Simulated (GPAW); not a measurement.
# Screening of a field by 2H-TiBr2 monolayer

Wanted: the out-of-plane polarisability of 2H-TiBr2 monolayer.

Method: GPAW, PAW setups; layer in a repeated cell with vacuum, relaxation of atoms and in-plane cell, in the first sound run; inputs show where later runs differ, in GPAW 26.7.0.

## 1. Starting point

The cell holds 3 atoms: 2 Br and 1 Ti. Cell: a = 3.614 Å, b = 3.614 Å, c = 21.552 Å, α = 90.0°, β = 90.0°, γ = 120.0°. Vacuum lies along c.

## 2. Relaxing the atoms

Forces are removed first; all later runs use this geometry.

File run.py:

```python
import json
import numpy as np
from ase import Atoms
from ase.filters import FrechetCellFilter
from ase.optimize import BFGS
from gpaw import GPAW, PW

slab = Atoms(
    ['Br', 'Ti', 'Br'],
    positions=[
        [-0.00000, 2.08664, 9.00000],
        [0.00000, 0.00000, 10.77582],
        [-0.00000, 2.08664, 12.55165]],
    cell=[[3.61416, 0.0, 0.0], [-1.80708, 3.12995, 0.0], [0.0, 0.0, 21.5516]],
    pbc=[True, True, True])

slab.calc = GPAW(mode=PW(600), xc='PBE', kpts={'size': (9, 9, 1), 'gamma': True},
                 occupations={'name': 'fermi-dirac', 'width': 0.05}, nbands='160%',
                 convergence={'density': 1e-05}, maxiter=200,
                 symmetry={'tolerance': 1e-3}, txt='slab.txt')
result = {}
# The in-plane cell is free; stress needs a cell that repeats along all three vectors
path = []
opt = BFGS(FrechetCellFilter(slab, mask=[1, 1, 0, 0, 0, 1]), maxstep=0.2)
opt.attach(lambda: path.append((slab.get_potential_energy(), slab.positions.tolist(), slab.get_forces().tolist())))
result['relaxed'] = bool(opt.run(fmax=0.02, steps=45))
result['path'] = path
result['cell'] = slab.cell.tolist()
print('in-plane lattice', slab.cell.cellpar().round(4)[[0, 1, 5]])
energy = slab.get_potential_energy()
fermi = slab.calc.get_fermi_level()
v = slab.calc.get_electrostatic_potential().mean((0, 1)) - fermi
n = slab.calc.get_pseudo_density().mean((0, 1))
L = slab.cell[2, 2]
z = np.arange(len(v)) * L / len(v)
low, high = slab.positions[:, 2].min(), slab.positions[:, 2].max()
below, above = np.interp([low - 6.8, high + 6.8], z, v)
slopes = [np.interp(x, z, np.gradient(v, z)) for x in (low - 6.8, high + 6.8)]
eps = np.array([[slab.calc.get_eigenvalues(k, s) for k in range(len(slab.calc.get_ibz_k_points()))]
                for s in range(slab.calc.get_number_of_spins())]) - fermi
top, bottom = eps[eps < 0].max(), eps[eps > 0].min()
dipole = slab.get_dipole_moment()[2]
print(f'energy {energy:.4f} eV, Fermi level {fermi:.4f} eV, dipole {dipole:.5f} e A')
print(f'potential 6.8 A off the faces, from the Fermi level: lower {below:.4f} eV, upper {above:.4f} eV')
print(f'slope of the potential there: lower {slopes[0]:.5f}, upper {slopes[1]:.5f} eV/A')
print(f'nearest levels on the mesh: {top:.4f} and {bottom:.4f} eV')
print('magnetic moment', round(slab.get_magnetic_moment(), 3))
result.update(energy=energy, fermi=fermi, dipole=dipole, below=below, above=above, slopes=slopes, edges=[top, bottom],
              z=z.tolist(), v=v.tolist(), n=n.tolist(), positions=slab.positions.tolist(),
              forces=slab.get_forces(apply_constraint=False).tolist(), moments=slab.get_magnetic_moments().tolist())
json.dump(result, open('result.json', 'w'))
```

The run is started by

```console
> OMP_NUM_THREADS=1 OPENBLAS_NUM_THREADS=1 python run.py
```

Log:

```text
Step          Energy          fmax
BFGS:    0      -13.090997        0.938526
BFGS:    1      -13.134030        0.847660
BFGS:    2      -13.266492        0.357083
BFGS:    3      -13.278837        0.117541
BFGS:    4      -13.279146        0.076332
BFGS:    5      -13.279418        0.085657
BFGS:    6      -13.279724        0.073229
BFGS:    7      -13.279973        0.034496
BFGS:    8      -13.280102        0.007267
in-plane lattice [  3.4665   3.4665 120.    ]
energy -13.2801 eV, Fermi level -0.4094 eV, dipole 0.00050 e A
potential 6.8 A off the faces, from the Fermi level: lower 3.5453 eV, upper 3.5434 eV
slope of the potential there: lower 0.00043, upper 0.00041 eV/A
nearest levels on the mesh: -0.3553 and 0.4382 eV
magnetic moment 0.0
```

Run time: 2.4 min. Hardware: 1 thread of AMD EPYC 9R14 (Zen 4), shared host; peak memory 0.33 GiB.

This run has no spin polarisation, although Ti can carry a moment.

This step gave:

```yaml
dipole_along_the_normal: 5.01e-4 e·Å
levels_nearest_the_fermi_level_on_the_mesh: -0.3553, 0.4382 eV from the Fermi level
```

Electrostatic potential energy of an electron (without an applied field's), less the Fermi level, planar mean against z:

| z (Å) | electrostatic potential energy of an electron (without an applied field's), less the Fermi level, planar mean (eV) |
| --- | --- |
| 0.0 | 3.54 |
| 0.5 | 3.54 |
| 1.0 | 3.54 |
| 1.5 | 3.54 |
| 2.0 | 3.55 |
| 2.5 | 3.55 |
| 3.0 | 3.55 |
| 3.5 | 3.55 |
| 4.0 | 3.55 |
| 4.5 | 3.55 |
| 5.0 | 3.55 |
| 5.5 | 3.55 |
| 6.0 | 3.54 |
| 6.5 | 3.53 |
| 7.0 | 3.48 |
| 7.5 | 3.21 |
| 8.0 | 1.85 |
| 8.5 | -4.37 |
| 9.0 | -16.4 |
| 9.5 | -9.75 |
| 10.0 | -4.56 |
| 10.5 | -11.6 |
| 11.0 | -12.5 |
| 11.5 | -4.88 |
| 12.0 | -8.59 |
| 12.5 | -16.9 |
| 13.0 | -5.56 |
| 13.5 | 1.54 |
| 14.0 | 3.14 |
| 14.5 | 3.46 |
| 15.0 | 3.52 |
| 15.5 | 3.54 |
| 16.0 | 3.54 |
| 16.5 | 3.54 |
| 17.0 | 3.54 |
| 17.5 | 3.54 |
| 18.0 | 3.54 |
| 18.5 | 3.54 |
| 19.0 | 3.54 |
| 19.5 | 3.54 |
| 20.0 | 3.54 |
| 20.5 | 3.54 |
| 21.0 | 3.54 |

The pseudo valence density, planar mean oscillates, so the rows of the table below give means over windows of 0.5 Å about each position, cut where the curve ends. Its maxima inside the range that stand out by 2 % of the span (Å: e/Å³): 9.48: 0.427, 10.86: 1.17, 12.07: 0.427. Its minima: 10.00: 0.325, 11.55: 0.325.

The pseudo valence density, planar mean by z; means over each step:

| z (Å) | pseudo valence density, planar mean (e/Å³) |
| --- | --- |
| 5.5 | 4.4e-5 |
| 6.0 | 2.0e-4 |
| 6.5 | 9.1e-4 |
| 7.0 | 0.00437 |
| 7.5 | 0.0221 |
| 8.0 | 0.106 |
| 8.5 | 0.305 |
| 9.0 | 0.379 |
| 9.5 | 0.404 |
| 10.0 | 0.372 |
| 10.5 | 0.845 |
| 11.0 | 0.915 |
| 11.5 | 0.384 |
| 12.0 | 0.401 |
| 12.5 | 0.381 |
| 13.0 | 0.323 |
| 13.5 | 0.121 |
| 14.0 | 0.0267 |
| 14.5 | 0.00533 |
| 15.0 | 0.00109 |
| 15.5 | 2.3e-4 |
| 16.0 | 5.2e-5 |

The relaxation lowered the energy of the cell by 0.189 eV (energies extrapolated to zero smearing; the optimiser's log prints free energies). The largest force left on a free atom is 0.0056 eV/Å.

## 3. The slab's potential

The work function is the vacuum plateau of the electrostatic potential less the Fermi level; a dipole layer lets the two faces have plateaus of their own.

This step: GPAW, PAW setups; slab in vacuum (GPAW 26.7.0).

The cell differs from the one that the last finished run ended in (c 21.552 → 21.391 Å).

Edit run.py of step 2 so:

```diff
@@ -3,4 +3,2 @@
 from ase import Atoms
-from ase.filters import FrechetCellFilter
-from ase.optimize import BFGS
 from gpaw import GPAW, PW
@@ -10,21 +8,14 @@
     positions=[
-        [-0.00000, 2.08664, 9.00000],
-        [0.00000, 0.00000, 10.77582],
-        [-0.00000, 2.08664, 12.55165]],
-    cell=[[3.61416, 0.0, 0.0], [-1.80708, 3.12995, 0.0], [0.0, 0.0, 21.5516]],
-    pbc=[True, True, True])
+        [0.00000, 2.00138, 9.00000],
+        [0.00000, 0.00000, 10.69541],
+        [0.00000, 2.00138, 12.39083]],
+    cell=[[3.46648, 0.0, 0.0], [-1.73324, 3.00206, 0.0], [0.0, 0.0, 21.3908]],
+    pbc=[True, True, False])
 
-slab.calc = GPAW(mode=PW(600), xc='PBE', kpts={'size': (9, 9, 1), 'gamma': True},
+slab.calc = GPAW(mode=PW(400), xc='PBE', kpts={'size': (9, 9, 1), 'gamma': True},
                  occupations={'name': 'fermi-dirac', 'width': 0.05}, nbands='160%',
                  convergence={'density': 1e-05}, maxiter=200,
+                 poissonsolver={'dipolelayer': 'xy'},
                  symmetry={'tolerance': 1e-3}, txt='slab.txt')
 result = {}
-# The in-plane cell is free; stress needs a cell that repeats along all three vectors
-path = []
-opt = BFGS(FrechetCellFilter(slab, mask=[1, 1, 0, 0, 0, 1]), maxstep=0.2)
-opt.attach(lambda: path.append((slab.get_potential_energy(), slab.positions.tolist(), slab.get_forces().tolist())))
-result['relaxed'] = bool(opt.run(fmax=0.02, steps=45))
-result['path'] = path
-result['cell'] = slab.cell.tolist()
-print('in-plane lattice', slab.cell.cellpar().round(4)[[0, 1, 5]])
 energy = slab.get_potential_energy()
```

Log:

```text
energy -13.2161 eV, Fermi level -0.3833 eV, dipole 0.00027 e A
potential 6.8 A off the faces, from the Fermi level: lower 3.5450 eV, upper 3.5398 eV
slope of the potential there: lower 0.00001, upper -0.00001 eV/A
nearest levels on the mesh: -0.3548 and 0.4374 eV
magnetic moment 0.0
```

Elapsed: 9.9 s, on 1 thread; peak memory 0.19 GiB.

This step gave:

* dipole along the normal: 2.70e-4 e·Å
* levels nearest the Fermi level on the mesh: -0.3548, 0.4374 eV from the Fermi level
* upper work function: 3.540 eV
* lower work function: 3.545 eV
* upper ionisation energy: 3.895 eV

Table of electrostatic potential energy of an electron (without an applied field's), less the Fermi level, planar mean by z:

z (Å), electrostatic potential energy of an electron (without an applied field's), less the Fermi level, planar mean (eV) and a bar from the least value:
```
        0        3.5 ##############################
        1        3.5 ##############################
        2        3.5 ##############################
        3        3.5 ##############################
        4        3.5 ##############################
        5        3.5 ##############################
        6        3.5 ##############################
        7        3.5 ##############################
        8        1.3 ###########################
        9      -16.9 
       10       -5.1 #################
       11      -11.1 #########
       12      -10.4 ##########
       13       -3.8 ###################
       14        3.2 ##############################
       15        3.5 ##############################
       16        3.5 ##############################
       17        3.5 ##############################
       18        3.5 ##############################
       19        3.5 ##############################
       20        3.5 ##############################
       21        3.5 ##############################
```

Pseudo valence density, planar mean against z:

z (Å), pseudo valence density, planar mean (e/Å³) and a bar from the least value:
```
     0.00       0.00 
     0.64       0.00 
     1.07       0.00 
     1.71       0.00 
     2.35       0.00 
     2.78       0.00 
     3.42       0.00 
     4.06       0.00 
     4.49       0.00 
     5.13       0.00 
     5.78       0.00 
     6.20       0.00 
     6.85       0.00 
     7.49       0.02 #
     7.91       0.09 ###
     8.56       0.37 ###########
     9.20       0.40 ############
     9.63       0.38 ############
    10.27       0.59 ##################
    10.91       0.98 ##############################
    11.55       0.33 ##########
    11.98       0.43 #############
    12.62       0.38 ############
    13.26       0.17 #####
    13.69       0.05 #
    14.33       0.01 
    14.97       0.00 
    15.40       0.00 
    16.04       0.00 
    16.68       0.00 
    17.11       0.00 
    17.75       0.00 
    18.40       0.00 
    18.82       0.00 
    19.47       0.00 
    20.11       0.00 
    20.54       0.00 
    21.18       0.00
```

The layer is gapped, so the Fermi level lies somewhere inside the gap, set by smearing and numerics, and these work functions are no property of the material; the band edges below the vacuum level are. The potential is flat to 1.2e-5 eV/Å where it is read, so the vacuum is wide enough.

## 4. In a field

A uniform field along the normal polarises the slab; the atoms stay fixed, so this is the electronic response alone.

Edit run.py of step 3 so:

```diff
@@ -4,2 +4,3 @@
 from gpaw import GPAW, PW
+from gpaw.external import ConstantElectricField
 
@@ -18,2 +19,3 @@
                  poissonsolver={'dipolelayer': 'xy'},
+                 external=ConstantElectricField(-0.2, [0, 0, 1]),
                  symmetry={'tolerance': 1e-3}, txt='slab.txt')
```

Log:

```text
energy -13.2220 eV, Fermi level -0.3858 eV, dipole -0.05961 e A
potential 6.8 A off the faces, from the Fermi level: lower 3.0276 eV, upper 4.0640 eV
slope of the potential there: lower 0.00001, upper -0.00001 eV/A
nearest levels on the mesh: -0.3542 and 0.4368 eV
magnetic moment 0.0
```

It took 29 s on 1 thread; peak memory 0.26 GiB.

This step gave:

| Property | Result |
| --- | --- |
| dipole along the normal | -0.05961 e·Å |
| levels nearest the Fermi level on the mesh | -0.3542, 0.4368 eV from the Fermi level |
| potential below the slab, the applied field's own ramp left out | 3.028 eV from the Fermi level |
| potential above the slab, the applied field's own ramp left out | 4.064 eV from the Fermi level |

Electrostatic potential energy of an electron (without an applied field's), less the Fermi level, planar mean against z:

| z (Å) | electrostatic potential energy of an electron (without an applied field's), less the Fermi level, planar mean (eV) |
| --- | --- |
| 0 | 3.55 |
| 1 | 3.03 |
| 2 | 3.03 |
| 3 | 3.03 |
| 4 | 3.03 |
| 5 | 3.03 |
| 6 | 3.02 |
| 7 | 2.94 |
| 8 | 0.888 |
| 9 | -17.2 |
| 10 | -5.24 |
| 11 | -11.0 |
| 12 | -10.2 |
| 13 | -3.38 |
| 14 | 3.73 |
| 15 | 4.05 |
| 16 | 4.06 |
| 17 | 4.06 |
| 18 | 4.06 |
| 19 | 4.06 |
| 20 | 4.06 |
| 21 | 4.03 |

The dipole is now -0.0596 e Å, against 2.7e-4 in the run without a field.

## 5. In a field

Edit run.py of step 4 so:

```diff
@@ -19,3 +19,3 @@
                  poissonsolver={'dipolelayer': 'xy'},
-                 external=ConstantElectricField(-0.2, [0, 0, 1]),
+                 external=ConstantElectricField(-0.1, [0, 0, 1]),
                  symmetry={'tolerance': 1e-3}, txt='slab.txt')
```

Log:

```text
energy -13.2175 eV, Fermi level -0.3839 eV, dipole -0.02979 e A
potential 6.8 A off the faces, from the Fermi level: lower 3.2842 eV, upper 3.8023 eV
slope of the potential there: lower 0.00001, upper -0.00001 eV/A
nearest levels on the mesh: -0.3546 and 0.4372 eV
magnetic moment 0.0
```

Run time: 29 s. Hardware: 1 thread; peak memory 0.26 GiB.

This step gave:

| Property | Result |
| --- | --- |
| dipole along the normal | -0.02979 e·Å |
| levels nearest the Fermi level on the mesh | -0.3546, 0.4372 eV from the Fermi level |
| potential below the slab, the applied field's own ramp left out | 3.284 eV from the Fermi level |
| potential above the slab, the applied field's own ramp left out | 3.802 eV from the Fermi level |

Electrostatic potential energy of an electron (without an applied field's), less the Fermi level, planar mean against z:

z (Å), electrostatic potential energy of an electron (without an applied field's), less the Fermi level, planar mean (eV) and a bar from the least value:
```
      0.0        3.5 ##############################
      0.5        3.3 #############################
      1.0        3.3 #############################
      1.5        3.3 #############################
      2.0        3.3 #############################
      2.5        3.3 #############################
      3.0        3.3 #############################
      3.5        3.3 #############################
      4.0        3.3 #############################
      4.5        3.3 #############################
      5.0        3.3 #############################
      5.5        3.3 #############################
      6.0        3.3 #############################
      6.5        3.3 #############################
      7.0        3.2 #############################
      7.5        2.9 #############################
      8.0        1.1 ##########################
      8.5       -6.5 ###############
      9.0      -17.1 
      9.5       -8.1 #############
     10.0       -5.2 #################
     10.5      -12.9 ######
     11.0      -11.1 #########
     11.5       -4.5 ##################
     12.0      -10.3 ##########
     12.5      -15.9 ##
     13.0       -3.6 ###################
     13.5        2.2 ############################
     14.0        3.5 ##############################
     14.5        3.7 ##############################
     15.0        3.8 ##############################
     15.5        3.8 ##############################
     16.0        3.8 ##############################
     16.5        3.8 ##############################
     17.0        3.8 ##############################
     17.5        3.8 ##############################
     18.0        3.8 ##############################
     18.5        3.8 ##############################
     19.0        3.8 ##############################
     19.5        3.8 ##############################
     20.0        3.8 ##############################
     20.5        3.8 ##############################
     21.0        3.8 ##############################
```

The dipole is now -0.0298 e Å, against 2.7e-4 in the run without a field.

## 6. In a field

Edit run.py of step 5 so:

```diff
@@ -19,3 +19,3 @@
                  poissonsolver={'dipolelayer': 'xy'},
-                 external=ConstantElectricField(-0.1, [0, 0, 1]),
+                 external=ConstantElectricField(-0.05, [0, 0, 1]),
                  symmetry={'tolerance': 1e-3}, txt='slab.txt')
```

Log:

```text
energy -13.2164 eV, Fermi level -0.3835 eV, dipole -0.01490 e A
potential 6.8 A off the faces, from the Fermi level: lower 3.4131 eV, upper 3.6721 eV
slope of the potential there: lower 0.00001, upper -0.00001 eV/A
nearest levels on the mesh: -0.3547 and 0.4373 eV
magnetic moment 0.0
```

Elapsed: 28 s, on 1 thread; peak memory 0.26 GiB.

## 7. Field on

Edit run.py of step 6 so:

```diff
@@ -19,3 +19,3 @@
                  poissonsolver={'dipolelayer': 'xy'},
-                 external=ConstantElectricField(-0.05, [0, 0, 1]),
+                 external=ConstantElectricField(0.05, [0, 0, 1]),
                  symmetry={'tolerance': 1e-3}, txt='slab.txt')
```

Log:

```text
energy -13.2164 eV, Fermi level -0.3835 eV, dipole 0.01489 e A
potential 6.8 A off the faces, from the Fermi level: lower 3.6721 eV, upper 3.4131 eV
slope of the potential there: lower 0.00001, upper -0.00001 eV/A
nearest levels on the mesh: -0.3547 and 0.4373 eV
magnetic moment 0.0
```

It took 28 s on 1 thread; peak memory 0.27 GiB.

## 8. Field on

Edit run.py of step 7 so:

```diff
@@ -19,3 +19,3 @@
                  poissonsolver={'dipolelayer': 'xy'},
-                 external=ConstantElectricField(0.05, [0, 0, 1]),
+                 external=ConstantElectricField(0.1, [0, 0, 1]),
                  symmetry={'tolerance': 1e-3}, txt='slab.txt')
```

Log:

```text
energy -13.2175 eV, Fermi level -0.3839 eV, dipole 0.02979 e A
potential 6.8 A off the faces, from the Fermi level: lower 3.8023 eV, upper 3.2842 eV
slope of the potential there: lower 0.00001, upper -0.00001 eV/A
nearest levels on the mesh: -0.3546 and 0.4372 eV
magnetic moment 0.0
```

It took 29 s on 1 thread; peak memory 0.27 GiB.

Electrostatic potential energy of an electron (without an applied field's), less the Fermi level, planar mean against z:

z (Å), electrostatic potential energy of an electron (without an applied field's), less the Fermi level, planar mean (eV) and a bar from the least value:
```
        0        3.5 ##############################
        1        3.8 ##############################
        2        3.8 ##############################
        3        3.8 ##############################
        4        3.8 ##############################
        5        3.8 ##############################
        6        3.8 ##############################
        7        3.7 ##############################
        8        1.6 ###########################
        9      -16.8 
       10       -5.1 #################
       11      -11.1 ########
       12      -10.5 #########
       13       -4.0 ###################
       14        3.0 #############################
       15        3.3 #############################
       16        3.3 #############################
       17        3.3 #############################
       18        3.3 #############################
       19        3.3 #############################
       20        3.3 #############################
       21        3.3 #############################
```

The dipole is now 0.0298 e Å, against 2.7e-4 in the run without a field.

(Part 1 of 2 ends here.)

[Logs are printed without paths, hosts, clocks, repeated set-up lines and the standing remarks that a program may print on its own settings, such as how far it seeks lower states.]

[Hosts, paths, dates, database ids (printed as entryN), source tags and the programs' standing remarks are cut or masked in the printed files.]
